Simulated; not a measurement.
# 5-layer 2H-WSSe (2H stacking) in a perpendicular field, part 2 of 3

What dipole does a perpendicular field induce in the 5-layer 2H-WSSe (2H stacking)? A positive field points along +c.

Plane-wave DFT, PBE-D3(BJ), built-in PAW.

So far. Step 2 (Relaxing the slab): The lattice constant a goes from 3.250 to 3.216 Å.

### Step 3. Single point, field 0, start network

A sawtooth potential applies the field, turning back in the middle of the vacuum. With the dipole correction the typed value is the field outside the slab. The induced dipole is small, so the SCF threshold is tight.

The cell differs from the one that the last finished run ended in (c 91.424 → 46.177 Å).

Input file input.yaml:

```yaml
crystal:
  lattice:
    - [3.2164991399, 0.0, 0.0]
    - [-1.60824957, 2.7855699664, 0.0]
    - [0.0, 0.0, 46.1772109878]
  atoms:
    - { symbol: Se, position: [0.3333333333, 0.6666666667, 0.1949013335] }
    - { symbol: W, position: [0.0, 0.0, 0.2321674044] }
    - { symbol: S, position: [0.3333333333, 0.6666666667, 0.2655608512] }
    - { symbol: Se, position: [0.0, 0.0, 0.3299032212] }
    - { symbol: W, position: [0.3333333333, 0.6666666667, 0.3671234314] }
    - { symbol: S, position: [0.0, 0.0, 0.4004846147] }
    - { symbol: Se, position: [0.3333333333, 0.6666666667, 0.4648270832] }
    - { symbol: W, position: [0.0, 0.0, 0.5020406331] }
    - { symbol: S, position: [0.3333333333, 0.6666666667, 0.5353984206] }
    - { symbol: Se, position: [0.0, 0.0, 0.5997032093] }
    - { symbol: W, position: [0.3333333333, 0.6666666667, 0.6369197729] }
    - { symbol: S, position: [0.0, 0.0, 0.6702620297] }
    - { symbol: Se, position: [0.3333333333, 0.6666666667, 0.7344720452] }
    - { symbol: W, position: [0.0, 0.0, 0.7716794159] }
    - { symbol: S, position: [0.3333333333, 0.6666666667, 0.8050986665] }
kpoints:
  mp_grid: { grid: [18, 18, 1] }
  band_path:
    path: [[0, 0, 0], [0.5, 0, 0], [0.33333333, 0.33333333, 0], [0, 0, 0]]
    npoints: 16
hamiltonian:
  xc: pbe
  dispersion: d3bj
scf:
  occupations: { method: fermi_dirac, width: 0.02585 }
  convergence: { dr2_threshold: 1.0e-10 }
efield:
  axis: 3
  dipole_correction: true
  ramp_position: 0.97
  ramp_width: 0.06
  amplitude: 0
output:
  dos: { projected: true, e_range: [-6, 5] }
  write_potential: true
  write_density: true
  volumetric_format: npy
  elf: true
```

Started as:

```sh
$ dft run input.yaml --threads 4 --pin off --max-ram 16384MiB --backend cpu --events-out ev --progress --plain --runs-dir out
```

Numbers of over 12 decimals in the logs are rounded to 6 here.

Output:

```text
[...]
Crystal: 15 atoms, lattice volume = 413.738 Å³
Basis set: ecut = 420 eV, 8219 PW (Γ)
Bands: 108, of which v1, the nominal top of the filled ones, is band 90 counted from 1 (89 counted from 0)
Symmetry: 6 space group operations
[...]
k-points: 37 of 324 (time reversal used)
[...]
SCF iter   1: F=—  HF=-83796.193463 eV  |F-HF|=—  |Δ(HF+E_count)|=         —  Δρ=4.38e-3  dr2=1.97e-1  ethr=1.77e-3  p=-0.129 e·Å  D=-5.62e-2 V/Å  ΔV_dip=2.60 eV  dr2_dipole=5.21e-2  V_vac-E_F(+/−)=5.77/3.17 eV  ⟨swp⟩=7.8  Hψ=16623  notcnv=0  defer=69
efield: sawtooth ramp at fractional position 0.9700 (set: `efield.ramp_position`, or a place that a band, a saddle search or an elastic batch's reference lends), width 0.0600; the density the first Hamiltonian is built on has a dipole p = -0.129 e·Å; the dipole correction subtracts the counter field D = -5.62e-2 V/Å, which shifts the + side's vacuum level by +2.60 eV against the − side's; the planar-averaged density in the ramp window peaks in size at 3.8e-5 e/Å³
[...]
SCF iter   2: F=—  HF=-83796.296495 eV  |F-HF|=—  |Δ(HF+E_count)|=   1.03e-1  Δρ=5.08e-3  dr2=6.03e-1  ethr=1.09e-4  p=-0.094 e·Å  D=-4.12e-2 V/Å  ΔV_dip=1.90 eV  dr2_dipole=2.53e-1  V_vac-E_F(+/−)=5.35/3.45 eV  ⟨swp⟩=3.7  Hψ=7845  notcnv=0  defer=403
[...]
SCF iter  19: F=-83796.198437 eV  HF=-83796.198437 eV  |F-HF|=1.75e-10  |Δ(HF+E_count)|=  2.91e-11  Δρ=4.86e-8  dr2=2.34e-11  ethr=1.00e-12  p=-0.113 e·Å  D=-4.95e-2 V/Å  ΔV_dip=2.28 eV  dr2_dipole=1.67e-11  V_vac-E_F(+/−)=5.64/3.36 eV  ⟨swp⟩=10.7  Hψ=13301  notcnv=0
SCF 1 converged in 19 iterations: F = -83796.198437 eV  dr2 = 2.34e-11
[...]
NSCF: frozen V_eff on 49 k-points
efield: sawtooth ramp at fractional position 0.9700 (kept from the solve that this one continues, or follows in the run), width 0.0600; the density the first Hamiltonian is built on has a dipole p = -0.113 e·Å; the dipole correction subtracts the counter field D = -4.95e-2 V/Å, which shifts the + side's vacuum level by +2.28 eV against the − side's; the planar-averaged density in the ramp window peaks in size at 6.9e-6 e/Å³
[...]
SCF converged after 19 iterations
Free energy (F): -83796.198437 eV
[...]
Internal energy: -83796.196535 eV  (E = F + TS)
E sigma→0 (E₀):  -83796.197486 eV
Entropy (-TS):   -0.001902 eV (-0.127 meV/atom)
Fermi energy:    7.425302 eV
Dipole field:    D = -0.049450 V/Å  (p = -0.113065 e·Å, saw-weighted, corrected)
Work function:   Φ+ = 5.6435 eV   Φ− = 3.3600 eV
Levels:          The Fermi level and band energies are counted from a zero that moves with the ramp; work functions are not
[...]
--- Band table (eV; the first three rows and the last of 37) ---
  k-point 0: bands = [... 86 lower, 6.4139, 6.7165, 7.0297, 7.4745, 8.6922, 8.6922, 8.9638, 8.9638, ... 14 higher]
  k-point 1: bands = [... 86 lower, 6.3953, 6.6909, 6.9792, 7.4057, 8.6449, 8.7354, 8.7660, 8.9518, ... 14 higher]
  k-point 2: bands = [... 86 lower, 6.2465, 6.5617, 6.8324, 7.2083, 8.3311, 8.5806, 8.6675, 8.8802, ... 14 higher]
  k-point 36: bands = [... 86 lower, 6.1208, 6.4737, 6.8265, 7.3064, 7.5752, 7.9754, 8.3266, 8.5438, ... 14 higher]
```

Wall time 3 min (4 threads of Arm Neoverse V1, shared host); peak memory 2.5 GiB; 12 min of CPU time.

The column dr2 measures how far the density is from self-consistency, as an energy; F and HF (Harris–Foulkes) agree once it is small.

Numbers from this step:

- energy at zero smearing: -83796.1975 eV
- work function, upper face: 5.643 eV
- work function, lower face: 3.360 eV
- dipole along the normal: -0.1131 e·Å
- step between the vacuum levels: 2.283 eV

Running mean over a fixed 2.7 Å (it still follows the layers) of the planar mean; the ramp of the sawtooth is left out. Table of electron's electrostatic potential energy less the Fermi level by z:

| z (Å) | electron's electrostatic potential energy less the Fermi level (eV) |
| --- | --- |
| 4 | 3.36 |
| 5 | 3.36 |
| 6 | 3.31 |
| 7 | 2.29 |
| 8 | -1.27 |
| 9 | -5.80 |
| 10 | -11.2 |
| 11 | -12.0 |
| 12 | -8.90 |
| 13 | -2.95 |
| 14 | -1.53 |
| 15 | -4.04 |
| 16 | -10.2 |
| 17 | -11.5 |
| 18 | -10.1 |
| 19 | -3.39 |
| 20 | -1.30 |
| 21 | -2.70 |
| 22 | -8.73 |
| 23 | -10.9 |
| 24 | -10.9 |
| 25 | -4.23 |
| 26 | -1.21 |
| 27 | -1.60 |
| 28 | -6.88 |
| 29 | -10.4 |
| 30 | -11.0 |
| 31 | -5.42 |
| 32 | -1.18 |
| 33 | -0.662 |
| 34 | -4.84 |
| 35 | -9.76 |
| 36 | -10.5 |
| 37 | -6.59 |
| 38 | -0.371 |
| 39 | 4.28 |
| 40 | 5.58 |
| 41 | 5.64 |
| 42 | 5.64 |

The density of states has structure finer than the step of the table below, so its rows give means over 0.2 eV, whole bins alone (the curve runs from -6 to 1.99 eV). Peaks (eV: height): -5.56: 27.3, -4.81: 18.6, -4.32: 27.0, -3.52: 16.6, -2.28: 17.8, 1.69: 22.6, 1.91: 16.9.

Table of density of states by energy, zero at the Fermi level; means over each step:

energy (eV), density of states (states/eV a cell) and a bar:
```
     -5.8        9.7 ###################
     -5.6       11.8 ########################
     -5.4        9.8 ####################
     -5.2       11.8 ########################
     -5.0       10.0 ####################
     -4.8       12.1 ########################
     -4.6       11.3 #######################
     -4.4       14.7 ##############################
     -4.2       11.2 ######################
     -4.0       10.8 ######################
     -3.8       12.0 ########################
     -3.6       12.0 ########################
     -3.4       13.6 ############################
     -3.2       13.1 ###########################
     -3.0       11.8 ########################
     -2.8       12.4 #########################
     -2.6       11.8 ########################
     -2.4       11.7 ########################
     -2.2       12.7 ##########################
     -2.0       11.5 #######################
     -1.8        9.2 ##################
     -1.6        9.7 ###################
     -1.4        7.3 ##############
     -1.2        5.6 ###########
     -1.0        4.4 ########
     -0.8        5.0 #########
     -0.6        2.7 ####
     -0.4        1.5 ##
     -0.2        0.8 
      0.0        0.7 
      0.2        2.0 ###
      0.4        2.8 #####
      0.6        3.7 ######
      0.8        6.5 ############
      1.0        8.3 ################
      1.2       10.2 ####################
      1.4       12.2 #########################
      1.6       13.7 ############################
      1.8       12.8 ##########################
```

Projected DOS per atom over height of the atomic layer and energy from the Fermi level. Layers: Se W S Se W S Se W S Se W S Se W S from below.

Ten even steps from '0' (0.00 states/eV) to '9' (2.86 states/eV), each cell a mean:
```
141172292161130
161292151140000
292151140010000
261130010000000
150000000000000
000000000000000
000000000000020
000000000010162
000000010141121
000020141141321
010151141221422
141131221432524
141221432423122
221432423222122
432423222132233
423222122233223
323132233223112
122233223222334
233223122233111
333122233212111
212233222112333
233222112222221
```
Columns: height of the atomic layer (Å) from 9 to 37.2 (not evenly spaced); rows upwards: energy from the Fermi level (eV) from -5.96 to 1.96.

Electronic bands along the path, in eV, zero at the Fermi level:

| point | band 87 | band 88 | band 89 | band 90 | band 91 | band 92 | band 93 | band 94 |
| --- | --- | --- | --- | --- | --- | --- | --- | --- |
| Γ | -1.01 | -0.71 | -0.40 | 0.05 | 1.27 | 1.27 | 1.54 | 1.54 |
| halfway | -1.71 | -1.66 | -1.40 | -0.96 | 0.32 | 0.84 | 0.84 | 1.20 |
| M | -1.55 | -1.54 | -1.06 | -1.05 | 1.08 | 1.32 | 1.48 | 1.78 |
| halfway | -1.66 | -1.31 | -0.95 | -0.47 | 0.75 | 1.15 | 1.50 | 1.63 |
| K | -1.30 | -0.95 | -0.60 | -0.12 | 0.15 | 0.55 | 0.90 | 1.12 |
| halfway | -1.66 | -1.53 | -1.31 | -0.83 | 0.02 | 0.50 | 0.85 | 0.94 |
| Γ | -1.01 | -0.71 | -0.40 | 0.05 | 1.27 | 1.27 | 1.54 | 1.54 |

ELF in the ca plane at fractional y = 0.667, with atoms of Se and S and W within 0.2 Å of it. It is the smooth field of the valence electrons, not physical close to the nuclei.

Values, 5 rows by 16 columns, each cell a mean:
```
0.00 0.00 0.00 0.00 0.00 0.03 0.16 0.30 0.23 0.24 0.26 0.08 0.46 0.71 0.49 0.35
0.00 0.00 0.00 0.00 0.01 0.17 0.52 0.59 0.29 0.30 0.61 0.33 0.32 0.65 0.40 0.29
0.00 0.00 0.00 0.00 0.07 0.57 0.83 0.57 0.44 0.50 0.59 0.78 0.09 0.29 0.43 0.56
0.00 0.00 0.00 0.00 0.09 0.63 0.83 0.41 0.44 0.50 0.38 0.84 0.08 0.21 0.47 0.48
0.00 0.00 0.00 0.00 0.03 0.33 0.73 0.71 0.37 0.39 0.76 0.55 0.21 0.53 0.36 0.39
```
Columns run along c (16.0 Å, from fractional 0.04 to 0.39 of the cell), rows up along a (3.2 Å). Atoms in or near the plane, at fractional coordinates: Se at (0.19, 0.33), S at (0.27, 0.33), W at (0.37, 0.33).

Valence density in the ca plane at fractional y = 0.667, with atoms of Se and S and W within 0.2 Å of it. It is the smooth field of the valence electrons, not physical close to the nuclei.

Ten steps, logarithmic in the rise over the least value, from '0' (0 e/Å³) to '9' (24 e/Å³), each cell a mean:
```
00000000000000000001111233211100001122221111
00000000000000000001111233211100001122221111
00000000000000000112222222222211000112222222
00000000000000000135532111233332000011124554
00000000000000001259963111233332100001136665
00000000000000001269963211232232100001136666
00000000000000000236642111233332100011124664
00000000000000000112222222222211000112222332
```
Columns run along c (16.0 Å, from fractional 0.04 to 0.39 of the cell), rows up along a (3.2 Å). Atoms in or near the plane, at fractional coordinates: Se at (0.19, 0.33), S at (0.27, 0.33), W at (0.37, 0.33).

Electrostatic potential energy in the ca plane at fractional y = 0.667, with atoms of Se and S and W within 0.2 Å of it. With pseudopotentials it is smooth inside the atoms' cores, unlike the true potential.

Ten even steps from '0' (-36 eV) to '9' (12 eV), each cell a mean:
```
99999999999999999875567899999997668888888778
99999999999999999875467899999987668888888778
99999999999999877887678878999998788766678889
99999999999997555588887423699999988510147899
99999999999985676478885121389999997200016899
99999999999985676478884121389999997200016899
99999999999996555578886312699999987400047899
99999999999998766787778777899998888764578889
```
Columns run along c (16.0 Å, from fractional 0.08 to 0.42 of the cell; values clipped at the 3rd and 97th percentile), rows up along a (3.2 Å). Atoms in or near the plane, at fractional coordinates: Se at (0.19, 0.33), S at (0.27, 0.33), W at (0.37, 0.33).

The work function of the upper face is 5.64 eV.

### Step 4. Atoms held, field 0.1 V/Å

Edit input.yaml of step 3 so:

```diff
@@ -37,5 +37,4 @@
   ramp_width: 0.06
-  amplitude: 0
+  amplitude: 0.1
 output:
-  dos: { projected: true, e_range: [-6, 5] }
   write_potential: true
@@ -43,2 +42 @@
   volumetric_format: npy
-  elf: true
```

Output:

```text
[...]
Crystal: 15 atoms, lattice volume = 413.738 Å³
Basis set: ecut = 420 eV, 8219 PW (Γ)
Bands: 108, of which v1, the nominal top of the filled ones, is band 90 counted from 1 (89 counted from 0)
Symmetry: 6 space group operations
[...]
k-points: 37 of 324 (time reversal used)
[...]
k-point 0: bands = [... 86 lower, 6.4110, 6.7174, 7.0308, 7.4799, 8.6790, 8.6790, 8.9459, 8.9459, ... 14 higher]
  k-point 1: bands = [... 86 lower, 6.3928, 6.6917, 6.9807, 7.4121, 8.6309, 8.7226, 8.7458, 8.9335, ... 14 higher]
  k-point 2: bands = [... 86 lower, 6.2442, 6.5600, 6.8336, 7.2180, 8.3084, 8.5681, 8.6531, 8.8762, ... 14 higher]
  k-point 36: bands = [... 86 lower, 6.1178, 6.4687, 6.8186, 7.3171, 7.5610, 7.9730, 8.3216, 8.5309, ... 14 higher]
[key lines of the parts left out:]
SCF converged after 33 iterations
Free energy (F): -83796.194587 eV
Fermi energy:    7.417823 eV
Dipole field:    D = 0.015800 V/Å  (p = 0.036127 e·Å, saw-weighted, corrected)
```

The job ended after 3.8 min (4 threads; peak memory 2.3 GiB; 15 min of CPU time).

The dipole is 0.0361 e·Å, 0.149 e·Å from its value without field.

### Step 5. Atoms held, field -0.1 V/Å

Edit input.yaml of step 4 so:

```diff
@@ -37,3 +37,3 @@
   ramp_width: 0.06
-  amplitude: 0.1
+  amplitude: -0.1
 output:
```

Output:

```text
[...]
Crystal: 15 atoms, lattice volume = 413.738 Å³
Basis set: ecut = 420 eV, 8219 PW (Γ)
Bands: 108, of which v1, the nominal top of the filled ones, is band 90 counted from 1 (89 counted from 0)
Symmetry: 6 space group operations
[...]
k-points: 37 of 324 (time reversal used)
[...]
k-point 0: bands = [... 86 lower, 6.4172, 6.7144, 7.0271, 7.4665, 8.7083, 8.7083, 8.9848, 8.9848, ... 14 higher]
  k-point 1: bands = [... 86 lower, 6.3982, 6.6889, 6.9760, 7.3968, 8.6617, 8.7511, 8.7888, 8.9731, ... 14 higher]
  k-point 2: bands = [... 86 lower, 6.2491, 6.5626, 6.8290, 7.1955, 8.3562, 8.5959, 8.6847, 8.8854, ... 14 higher]
  k-point 36: bands = [... 86 lower, 6.1248, 6.4787, 6.8334, 7.2913, 7.5923, 7.9787, 8.3316, 8.5587, ... 14 higher]
[key lines of the parts left out:]
SCF converged after 28 iterations
Free energy (F): -83796.217188 eV
Fermi energy:    7.432831 eV
Dipole field:    D = -0.114523 V/Å  (p = -0.261853 e·Å, saw-weighted, corrected)
```

It took 3.4 min on 4 threads; peak memory 2.2 GiB.

The dipole is -0.262 e·Å, -0.149 e·Å from its value without field.

### Step 6. Atoms held, field 0.2 V/Å

Edit input.yaml of step 5 so:

```diff
@@ -37,3 +37,3 @@
   ramp_width: 0.06
-  amplitude: -0.1
+  amplitude: 0.2
 output:
```

Output:

```text
[...]
Crystal: 15 atoms, lattice volume = 413.738 Å³
Basis set: ecut = 420 eV, 8219 PW (Γ)
Bands: 108, of which v1, the nominal top of the filled ones, is band 90 counted from 1 (89 counted from 0)
Symmetry: 6 space group operations
[...]
k-points: 37 of 324 (time reversal used)
[...]
k-point 0: bands = [... 86 lower, 6.4080, 6.7175, 7.0310, 7.4841, 8.6671, 8.6671, 8.9294, 8.9294, ... 14 higher]
  k-point 1: bands = [... 86 lower, 6.3902, 6.6916, 6.9811, 7.4170, 8.6180, 8.7110, 8.7264, 8.9167, ... 14 higher]
  k-point 2: bands = [... 86 lower, 6.2418, 6.5576, 6.8337, 7.2260, 8.2863, 8.5567, 8.6400, 8.8725, ... 14 higher]
  k-point 36: bands = [... 86 lower, 6.1150, 6.4638, 6.8107, 7.3250, 7.5483, 7.9707, 8.3167, 8.5188, ... 14 higher]
[key lines of the parts left out:]
SCF converged after 40 iterations
Free energy (F): -83796.205672 eV
Fermi energy:    7.409829 eV
Dipole field:    D = 0.081170 V/Å  (p = 0.185592 e·Å, saw-weighted, corrected)
```

The job ended after 3.9 min (4 threads; peak memory 2.2 GiB).

The dipole is 0.186 e·Å, 0.299 e·Å from its value without field.

(Part 2 of 3 ends here.)

[Logs are printed without paths, hosts, clocks, repeated set-up lines and the standing remarks that a program may print on its own settings, such as how far it seeks lower states.]

[Hosts, paths, dates, database ids (printed as entryN), source tags and the programs' standing remarks are cut or masked in the printed files.]

[Maps of the electrostatic potential energy from the program leave out the sawtooth potential of an applied field or a dipole correction, so their vacuum need not be flat; planar profiles and work functions include it.]
